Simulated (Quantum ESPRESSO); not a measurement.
# KMgF3 (cubic perovskite type): gap and tunnelling decay against the lattice constant, part 2 of 4

Wanted: energy, gap and decay constants of KMgF3 (cubic perovskite type) over a range of lattice constants.

Quantum ESPRESSO 7.5; plane-wave DFT, PBE, GBRV ultrasoft pseudopotentials.

So far: The starting structure; Self-consistent run, a = 3.905 Å.

## Step 3: Complex bands with pwcond.x, a = 3.905 Å

Level of this step: complex band structure by pwcond; plane-wave DFT, PBE, GBRV ultrasoft pseudopotentials (Quantum ESPRESSO).

ikind = 0 solves one period of the crystal for all kz, real and complex, at each energy and k across. ewind and epsproj trim the two-dimensional plane-wave basis; nz1 sets the subslabs.

Input file a0.cbs.in:

```
&inputcond
  outdir = './out'
  prefixl = 'a0.scf'
  band_file = 'a0.cbs'
  ikind = 0
  ewind = 4.0
  epsproj = 1e-05
  nz1 = 7
  energy0 = 9.45
  denergy = -0.35
/
3
  0.00000000 0.00000000 1.00000000
  0.50000000 0.00000000 1.00000000
  0.50000000 0.50000000 1.00000000
31
```

Started as:

```bash
$ OMP_NUM_THREADS=1 mpirun -n 2 pwcond.x -in a0.cbs.in > a0.cbs.out
```

The log of the run:

```text
[banner, memory and clock lines left out]
Program PWCOND v.7.5 starts

          URL

     ./out/a0.scf.save/

     IMPORTANT: XC functional enforced from input :
     Exchange-correlation= PBE
                           (   1   4   3   4   0   0   0)
     Any further DFT definition will be discarded
     Please, verify this is what you really want

     Reading collected, re-writing distributed wavefunctions

===== INPUT FILE containing the left lead =====

     GEOMETRY:

     lattice parameter (alat)  =       7.3794  a.u.
     the volume                =     401.8461 (a.u.)^3
     the cross section         =      54.4553 (a.u.)^2
     l of the unit cell        =       1.0000 (alat)
     number of atoms/cell      =            5
     number of atomic types    =            3

     crystal axes: (cart. coord. in units of alat)
               a(1) = (  1.0000  0.0000  0.0000 )
               a(2) = (  0.0000  1.0000  0.0000 )
               a(3) = (  0.0000  0.0000  1.0000 )

   Cartesian axes

     site n.     atom                  positions (alat units)
          1        K      tau(  1)=(  0.0000  0.0000  1.0000  )
          2        F      tau(  2)=(  0.5000  0.5000  1.0000  )
          3        Mg     tau(  3)=(  0.5000  0.5000  0.5000  )
          4        F      tau(  4)=(  0.5000  0.0000  0.5000  )
          5        F      tau(  5)=(  0.0000  0.5000  0.5000  )

     nr1s                      =           30
     nr2s                      =           30
     nr3s                      =           30
     nr1sx                     =           30
     nr2sx                     =           30
     nr3sx                     =           30
     nr1                       =           36
     nr2                       =           36
     nr3                       =           36
     nr1x                      =           36
     nr2x                      =           36
     nr3x                      =           36

 _______________________________
  Radii of nonlocal spheres:

     type       ibeta     ang. mom.          radius (alat units)
       K          1         0                    0.2744
       K          2         0                    0.2744
       K          3         1                    0.2744
       K          4         1                    0.2744
       K          5         2                    0.2744
       K          6         2                    0.2744
       F          1         0                    0.1913
       F          2         0                    0.1913
       F          3         1                    0.1913
       F          4         1                    0.1913
       Mg         1         0                    0.2052
       Mg         2         0                    0.2052
       Mg         3         0                    0.2052
       Mg         4         1                    0.2052
       Mg         5         1                    0.2052
       Mg         6         2                    0.2052
       Mg         7         2                    0.2052
----- General information -----

----- Complex band structure calculation -----

     nrx                       =           30
     nry                       =           30
     nz1                       =            7

     energy0               =         9.4E+00
     denergy               =        -3.5E-01
     nenergy               =         31
     ecut2d                =         4.0E+01
     ewind                 =         4.0E+00
     epsproj               =         1.0E-05

     number of k_|| points=    3
                       cryst. coord.
        k(    1) = (   0.0000000   0.0000000), wk =   0.3333333
        k(    2) = (   0.5000000   0.0000000), wk =   0.3333333
        k(    3) = (   0.5000000   0.5000000), wk =   0.3333333
----- Information about left lead -----

     nocros                   =           26
     noins                    =           35
     norb                     =           87
     norbf                    =           87
     nrz                      =           30

      iorb      type   ibeta   ang. mom.   m       position (alat)
        1        1       1        0        1   taunew(   1)=(  0.0000  0.0000  0.0000)
        2        1       2        0        1   taunew(   2)=(  0.0000  0.0000  0.0000)
        3        1       3        1        1   taunew(   3)=(  0.0000  0.0000  0.0000)
        4        1       3        1        2   taunew(   4)=(  0.0000  0.0000  0.0000)
        5        1       3        1        3   taunew(   5)=(  0.0000  0.0000  0.0000)
        6        1       4        1        1   taunew(   6)=(  0.0000  0.0000  0.0000)
        7        1       4        1        2   taunew(   7)=(  0.0000  0.0000  0.0000)
        8        1       4        1        3   taunew(   8)=(  0.0000  0.0000  0.0000)
        9        1       5        2        1   taunew(   9)=(  0.0000  0.0000  0.0000)
       10        1       5        2        2   taunew(  10)=(  0.0000  0.0000  0.0000)
       11        1       5        2        3   taunew(  11)=(  0.0000  0.0000  0.0000)
       12        1       5        2        4   taunew(  12)=(  0.0000  0.0000  0.0000)
       13        1       5        2        5   taunew(  13)=(  0.0000  0.0000  0.0000)
       14        1       6        2        1   taunew(  14)=(  0.0000  0.0000  0.0000)
       15        1       6        2        2   taunew(  15)=(  0.0000  0.0000  0.0000)
       16        1       6        2        3   taunew(  16)=(  0.0000  0.0000  0.0000)
       17        1       6        2        4   taunew(  17)=(  0.0000  0.0000  0.0000)
       18        1       6        2        5   taunew(  18)=(  0.0000  0.0000  0.0000)
       19        2       1        0        1   taunew(  19)=(  0.5000  0.5000  0.0000)
       20        2       2        0        1   taunew(  20)=(  0.5000  0.5000  0.0000)
       21        2       3        1        1   taunew(  21)=(  0.5000  0.5000  0.0000)
       22        2       3        1        2   taunew(  22)=(  0.5000  0.5000  0.0000)
       23        2       3        1        3   taunew(  23)=(  0.5000  0.5000  0.0000)
       24        2       4        1        1   taunew(  24)=(  0.5000  0.5000  0.0000)
       25        2       4        1        2   taunew(  25)=(  0.5000  0.5000  0.0000)
       26        2       4        1        3   taunew(  26)=(  0.5000  0.5000  0.0000)
       27        3       1        0        1   taunew(  27)=(  0.5000  0.5000  0.5000)
       28        3       2        0        1   taunew(  28)=(  0.5000  0.5000  0.5000)
       29        3       3        0        1   taunew(  29)=(  0.5000  0.5000  0.5000)
       30        3       4        1        1   taunew(  30)=(  0.5000  0.5000  0.5000)
       31        3       4        1        2   taunew(  31)=(  0.5000  0.5000  0.5000)
       32        3       4        1        3   taunew(  32)=(  0.5000  0.5000  0.5000)
       33        3       5        1        1   taunew(  33)=(  0.5000  0.5000  0.5000)
       34        3       5        1        2   taunew(  34)=(  0.5000  0.5000  0.5000)
       35        3       5        1        3   taunew(  35)=(  0.5000  0.5000  0.5000)
       36        3       6        2        1   taunew(  36)=(  0.5000  0.5000  0.5000)
       37        3       6        2        2   taunew(  37)=(  0.5000  0.5000  0.5000)
       38        3       6        2        3   taunew(  38)=(  0.5000  0.5000  0.5000)
       39        3       6        2        4   taunew(  39)=(  0.5000  0.5000  0.5000)
       40        3       6        2        5   taunew(  40)=(  0.5000  0.5000  0.5000)
       41        3       7        2        1   taunew(  41)=(  0.5000  0.5000  0.5000)
       42        3       7        2        2   taunew(  42)=(  0.5000  0.5000  0.5000)
       43        3       7        2        3   taunew(  43)=(  0.5000  0.5000  0.5000)
       44        3       7        2        4   taunew(  44)=(  0.5000  0.5000  0.5000)
       45        3       7        2        5   taunew(  45)=(  0.5000  0.5000  0.5000)
       46        2       1        0        1   taunew(  46)=(  0.5000  0.0000  0.5000)
       47        2       2        0        1   taunew(  47)=(  0.5000  0.0000  0.5000)
       48        2       3        1        1   taunew(  48)=(  0.5000  0.0000  0.5000)
       49        2       3        1        2   taunew(  49)=(  0.5000  0.0000  0.5000)
       50        2       3        1        3   taunew(  50)=(  0.5000  0.0000  0.5000)
       51        2       4        1        1   taunew(  51)=(  0.5000  0.0000  0.5000)
       52        2       4        1        2   taunew(  52)=(  0.5000  0.0000  0.5000)
       53        2       4        1        3   taunew(  53)=(  0.5000  0.0000  0.5000)
       54        2       1        0        1   taunew(  54)=(  0.0000  0.5000  0.5000)
       55        2       2        0        1   taunew(  55)=(  0.0000  0.5000  0.5000)
       56        2       3        1        1   taunew(  56)=(  0.0000  0.5000  0.5000)
       57        2       3        1        2   taunew(  57)=(  0.0000  0.5000  0.5000)
       58        2       3        1        3   taunew(  58)=(  0.0000  0.5000  0.5000)
       59        2       4        1        1   taunew(  59)=(  0.0000  0.5000  0.5000)
       60        2       4        1        2   taunew(  60)=(  0.0000  0.5000  0.5000)
       61        2       4        1        3   taunew(  61)=(  0.0000  0.5000  0.5000)
       62        1       1        0        1   taunew(  62)=(  0.0000  0.0000  1.0000)
       63        1       2        0        1   taunew(  63)=(  0.0000  0.0000  1.0000)
       64        1       3        1        1   taunew(  64)=(  0.0000  0.0000  1.0000)
       65        1       3        1        2   taunew(  65)=(  0.0000  0.0000  1.0000)
       66        1       3        1        3   taunew(  66)=(  0.0000  0.0000  1.0000)
       67        1       4        1        1   taunew(  67)=(  0.0000  0.0000  1.0000)
       68        1       4        1        2   taunew(  68)=(  0.0000  0.0000  1.0000)
       69        1       4        1        3   taunew(  69)=(  0.0000  0.0000  1.0000)
       70        1       5        2        1   taunew(  70)=(  0.0000  0.0000  1.0000)
       71        1       5        2        2   taunew(  71)=(  0.0000  0.0000  1.0000)
       72        1       5        2        3   taunew(  72)=(  0.0000  0.0000  1.0000)
       73        1       5        2        4   taunew(  73)=(  0.0000  0.0000  1.0000)
       74        1       5        2        5   taunew(  74)=(  0.0000  0.0000  1.0000)
       75        1       6        2        1   taunew(  75)=(  0.0000  0.0000  1.0000)
       76        1       6        2        2   taunew(  76)=(  0.0000  0.0000  1.0000)
       77        1       6        2        3   taunew(  77)=(  0.0000  0.0000  1.0000)
       78        1       6        2        4   taunew(  78)=(  0.0000  0.0000  1.0000)
       79        1       6        2        5   taunew(  79)=(  0.0000  0.0000  1.0000)
       80        2       1        0        1   taunew(  80)=(  0.5000  0.5000  1.0000)
       81        2       2        0        1   taunew(  81)=(  0.5000  0.5000  1.0000)
       82        2       3        1        1   taunew(  82)=(  0.5000  0.5000  1.0000)
       83        2       3        1        2   taunew(  83)=(  0.5000  0.5000  1.0000)
       84        2       3        1        3   taunew(  84)=(  0.5000  0.5000  1.0000)
       85        2       4        1        1   taunew(  85)=(  0.5000  0.5000  1.0000)
       86        2       4        1        2   taunew(  86)=(  0.5000  0.5000  1.0000)
       87        2       4        1        3   taunew(  87)=(  0.5000  0.5000  1.0000)
 ngper, shell number =          177          27
 ngper, n2d =          177         124
---  E-Ef =    9.4500000  k =    0.0000000   0.0000000
---  ie =          1  ik =          1
 Nchannels of the left tip =            1
 Right moving states:
   k1(2pi/a)   k2(2pi/a)   E-Ef (eV)
   0.3265157   0.0000000   9.4500000
 Left moving states:
   k1(2pi/a)   k2(2pi/a)   E-Ef (eV)
  -0.3265157   0.0000000   9.4500000

---  E-Ef =    9.1000000  k =    0.0000000   0.0000000
---  ie =          2  ik =          1
 Nchannels of the left tip =            1
 Right moving states:
   k1(2pi/a)   k2(2pi/a)   E-Ef (eV)
   0.2824588   0.0000000   9.1000000
 Left moving states:
   k1(2pi/a)   k2(2pi/a)   E-Ef (eV)
  -0.2824589   0.0000000   9.1000000
[... further energies and points left out ...]
---  E-Ef =   -0.7000000  k =    0.5000000   0.5000000
---  ie =         30  ik =          3
 Nchannels of the left tip =            2
 Right moving states:
   k1(2pi/a)   k2(2pi/a)   E-Ef (eV)
   0.1168138  -0.0000000  -0.7000000
   0.1168138  -0.0000000  -0.7000000
 Left moving states:
   k1(2pi/a)   k2(2pi/a)   E-Ef (eV)
  -0.1168138  -0.0000000  -0.7000000
  -0.1168138  -0.0000000  -0.7000000

---  E-Ef =   -1.0500000  k =    0.5000000   0.5000000
---  ie =         31  ik =          3
 Nchannels of the left tip =            0
 Right moving states:
   k1(2pi/a)   k2(2pi/a)   E-Ef (eV)
 Left moving states:
   k1(2pi/a)   k2(2pi/a)   E-Ef (eV)

Note: The following floating-point exceptions are signalling: IEEE_UNDERFLOW_FLAG IEEE_DENORMAL
Note: The following floating-point exceptions are signalling: IEEE_UNDERFLOW_FLAG IEEE_DENORMAL
```

Elapsed: 58 s, on 2 MPI ranks of Intel Xeon 6975P-C (Granite Rapids), shared host; peak memory 0.17 GiB; 1.9 min of CPU time.

Numbers from this step:

```
peak of the smallest κ at the zone centre : 0.564 Å⁻¹
energy of the peak at the zone centre     : 3.15 eV
```

K across = (0, 0) in the cell's reciprocal vectors; values within 0.0025 1/Å of each other count once, columns are sorted by size at each energy, a dash where no further value was kept. The Im kz of the slowest decaying states by energy, zero at the highest filled level of the SCF mesh:

```csv
energy (eV),decay 1 (Å⁻¹),decay 2 (Å⁻¹),decay 3 (Å⁻¹)
-1.05,0.278,0.344,0.525
-0.70,0.344,0.883,1.19
-0.35,0.464,0.515,0.901
0.00,0.259,0.492,0.592
0.35,0.358,0.627,0.667
0.70,0.421,0.703,0.717
1.05,0.467,0.752,0.755
1.40,0.5,0.778,0.794
1.75,0.524,0.796,0.823
2.10,0.542,0.81,0.847
2.45,0.554,0.819,0.865
2.80,0.562,0.824,0.88
3.15,0.564,0.827,0.892
3.50,0.563,0.826,0.899
3.85,0.558,0.823,0.887
4.20,0.55,0.818,0.873
4.55,0.538,0.811,0.858
4.90,0.522,0.802,0.841
5.25,0.502,0.79,0.822
5.60,0.477,0.777,0.801
5.95,0.448,0.761,0.779
6.30,0.412,0.743,0.754
6.65,0.368,0.723,0.728
7.00,0.314,0.698,0.881
7.35,0.24,0.667,0.673
7.70,0.116,0.631,0.644
8.05,0.592,0.61,0.842
8.40,0.549,0.57,0.826
8.75,0.498,0.524,0.806
9.10,0.44,0.467,0.785
9.45,0.367,0.395,0.76
```

K across = (1/2, 0) in the cell's reciprocal vectors; values within 0.0025 1/Å of each other count once, columns are sorted by size at each energy, a dash where no further value was kept. The Im kz of the slowest decaying states by energy, zero at the highest filled level of the SCF mesh:

```csv
energy (eV),decay 1 (Å⁻¹),decay 2 (Å⁻¹),decay 3 (Å⁻¹)
-1.05,0.102,1.06,1.62
-0.70,0.448,1.04,1.57
-0.35,0.341,0.461,0.633
0.00,0.113,0.527,0.661
0.35,0.452,0.643,0.756
0.70,0.625,0.728,0.812
1.05,0.765,0.795,0.85
1.40,0.849,0.876,0.925
1.75,0.895,0.951,0.995
2.10,0.911,0.933,0.972
2.45,0.922,0.966,0.99
2.80,0.929,0.995,1.00
3.15,0.934,1.02,1.02
3.50,0.937,1.02,1.02
3.85,0.938,0.993,1.03
4.55,0.934,0.941,1.04
4.90,0.916,0.929,1.04
5.25,0.89,0.923,1.05
5.60,0.864,0.914,1.05
5.95,0.836,0.904,1.04
6.30,0.808,0.893,1.04
6.65,0.778,0.879,1.04
7.00,0.747,0.863,1.02
7.35,0.713,0.845,0.973
7.70,0.678,0.824,0.925
8.05,0.639,0.801,0.878
8.40,0.597,0.774,0.83
8.75,0.55,0.744,0.78
9.10,0.498,0.709,0.728
9.45,0.437,0.668,0.671
```

K across = (1/2, 1/2) in the cell's reciprocal vectors; values within 0.0025 1/Å of each other count once, columns are sorted by size at each energy, a dash where no further value was kept. Im kz of the slowest decaying states against energy, zero at the highest filled level of the SCF mesh:

```csv
energy (eV),decay 1 (Å⁻¹),decay 2 (Å⁻¹),decay 3 (Å⁻¹)
-1.05,0.061,0.219,0.505
-0.70,0.435,0.59,1.25
-0.35,0.559,0.655,1.06
0.00,0.65,0.708,1.44
0.35,0.365,0.72,0.753
0.70,0.493,0.776,0.791
1.05,0.58,0.821,0.825
1.40,0.644,0.856,1.32
1.75,0.693,0.883,0.888
2.10,0.732,0.908,0.912
2.45,0.762,0.93,1.32
2.80,0.786,0.945,0.951
3.15,0.804,0.956,0.97
3.50,0.817,0.962,0.987
3.85,0.826,0.965,1.00
4.20,0.831,0.966,1.02
4.55,0.832,0.963,1.03
4.90,0.83,0.958,1.04
5.25,0.824,0.951,1.05
5.60,0.816,0.941,1.06
5.95,0.804,0.929,1.06
6.30,0.789,0.914,1.07
6.65,0.772,0.896,1.07
7.00,0.751,0.876,1.03
7.35,0.726,0.853,0.986
7.70,0.698,0.827,0.945
8.05,0.667,0.797,0.904
8.40,0.63,0.763,0.861
8.75,0.589,0.723,0.816
9.10,0.541,0.676,0.77
9.45,0.485,0.62,0.722
```

## Step 4: SCF with pw.x, a = 4.03 Å

Input file a1.scf.in:

```
&control
  prefix = 'a1.scf'
  outdir = './out'
  pseudo_dir = './pseudo'
  calculation = 'scf'
  tprnfor = .true.
/
&system
  ibrav = 0
  nat = 5
  ntyp = 3
  ecutwfc = 40
  ecutrho = 200
  occupations = 'fixed'
  nbnd = 24
/
&electrons
  conv_thr = 1e-09
  mixing_beta = 0.6
  electron_maxstep = 120
/
ATOMIC_SPECIES
  K   39.0983  k_pbe_v1.4.uspp.F.UPF
  F   18.9984  f_pbe_v1.4.uspp.F.UPF
  Mg  24.3050  mg_pbe_v1.4.uspp.F.UPF
CELL_PARAMETERS angstrom
  4.03000000000000 0.00000000000000 0.00000000000000
  0.00000000000000 4.03000000000000 0.00000000000000
  0.00000000000000 0.00000000000000 4.03000000000000
ATOMIC_POSITIONS crystal
  K   0.000000000000 0.000000000000 0.000000000000
  F   0.500000000000 0.500000000000 0.000000000000
  Mg  0.500000000000 0.500000000000 0.500000000000
  F   0.500000000000 0.000000000000 0.500000000000
  F   0.000000000000 0.500000000000 0.500000000000
K_POINTS automatic
  6 6 6 0 0 0
```

Started as:

```bash
$ OMP_NUM_THREADS=1 mpirun -n 2 pw.x -nk 2 -in a1.scf.in > a1.scf.out
```

The log of the run:

```text
[banner, memory and clock lines left out]
Program PWSCF v.7.5 starts
[...]
Message from routine setup:
[...]
number of electrons       =        40.00
     number of Kohn-Sham states=           24
     kinetic-energy cutoff     =      40.0000  Ry
     charge density cutoff     =     200.0000  Ry
[...]
number of k points=    20
[...]
Dense  grid:    21079 G-vectors     FFT dimensions: (  36,  36,  36)
[...]
Starting wfcs are   25 randomized atomic wfcs
[...]
estimated scf accuracy    <       0.31561178 Ry
[...]
estimated scf accuracy    <       0.10265168 Ry
[...]
estimated scf accuracy    <       0.00313253 Ry
[...]
estimated scf accuracy    <       0.00020691 Ry
[...]
estimated scf accuracy    <       0.00000914 Ry
[...]
estimated scf accuracy    <       0.00000084 Ry
[...]
estimated scf accuracy    <          6.8E-09 Ry
[...]
estimated scf accuracy    <          4.1E-09 Ry
[...]
highest occupied, lowest unoccupied level (ev):     2.4722    9.5459
!    total energy              =    -328.89373860 Ry
     estimated scf accuracy    <          7.3E-10 Ry
[...]
one-electron contribution =    -185.55808607 Ry
     hartree contribution      =     108.99216428 Ry
     xc contribution           =     -54.48013300 Ry
     ewald contribution        =    -197.84768380 Ry
     convergence has been achieved in   9 iterations
[...]
Total force =     0.000000     Total SCF correction =     0.000000
[...]
```

Run time: 7.5 s. Hardware: 2 MPI ranks; peak memory 0.22 GiB.

Read from the output:

| Item | Value |
| --- | --- |
| free energy | -4474.8273 eV |
| valence top, on the run's zero | 2.472 eV |
| conduction bottom, on the run's zero | 9.546 eV |
| gap by band count | 7.074 eV |

(Continued in part 3 of 4.)

[Logs are printed without paths, hosts, clocks, repeated set-up lines and the standing remarks that a program may print on its own settings, such as how far it seeks lower states.]

[Hosts, paths, dates, database ids (printed as entryN), source tags and the programs' standing remarks are cut or masked in the printed files.]

[Maps of the electrostatic potential energy from the unnamed code leave out the sawtooth potential of an applied field or a dipole correction, so their vacuum need not be flat; planar profiles and work functions include it.]
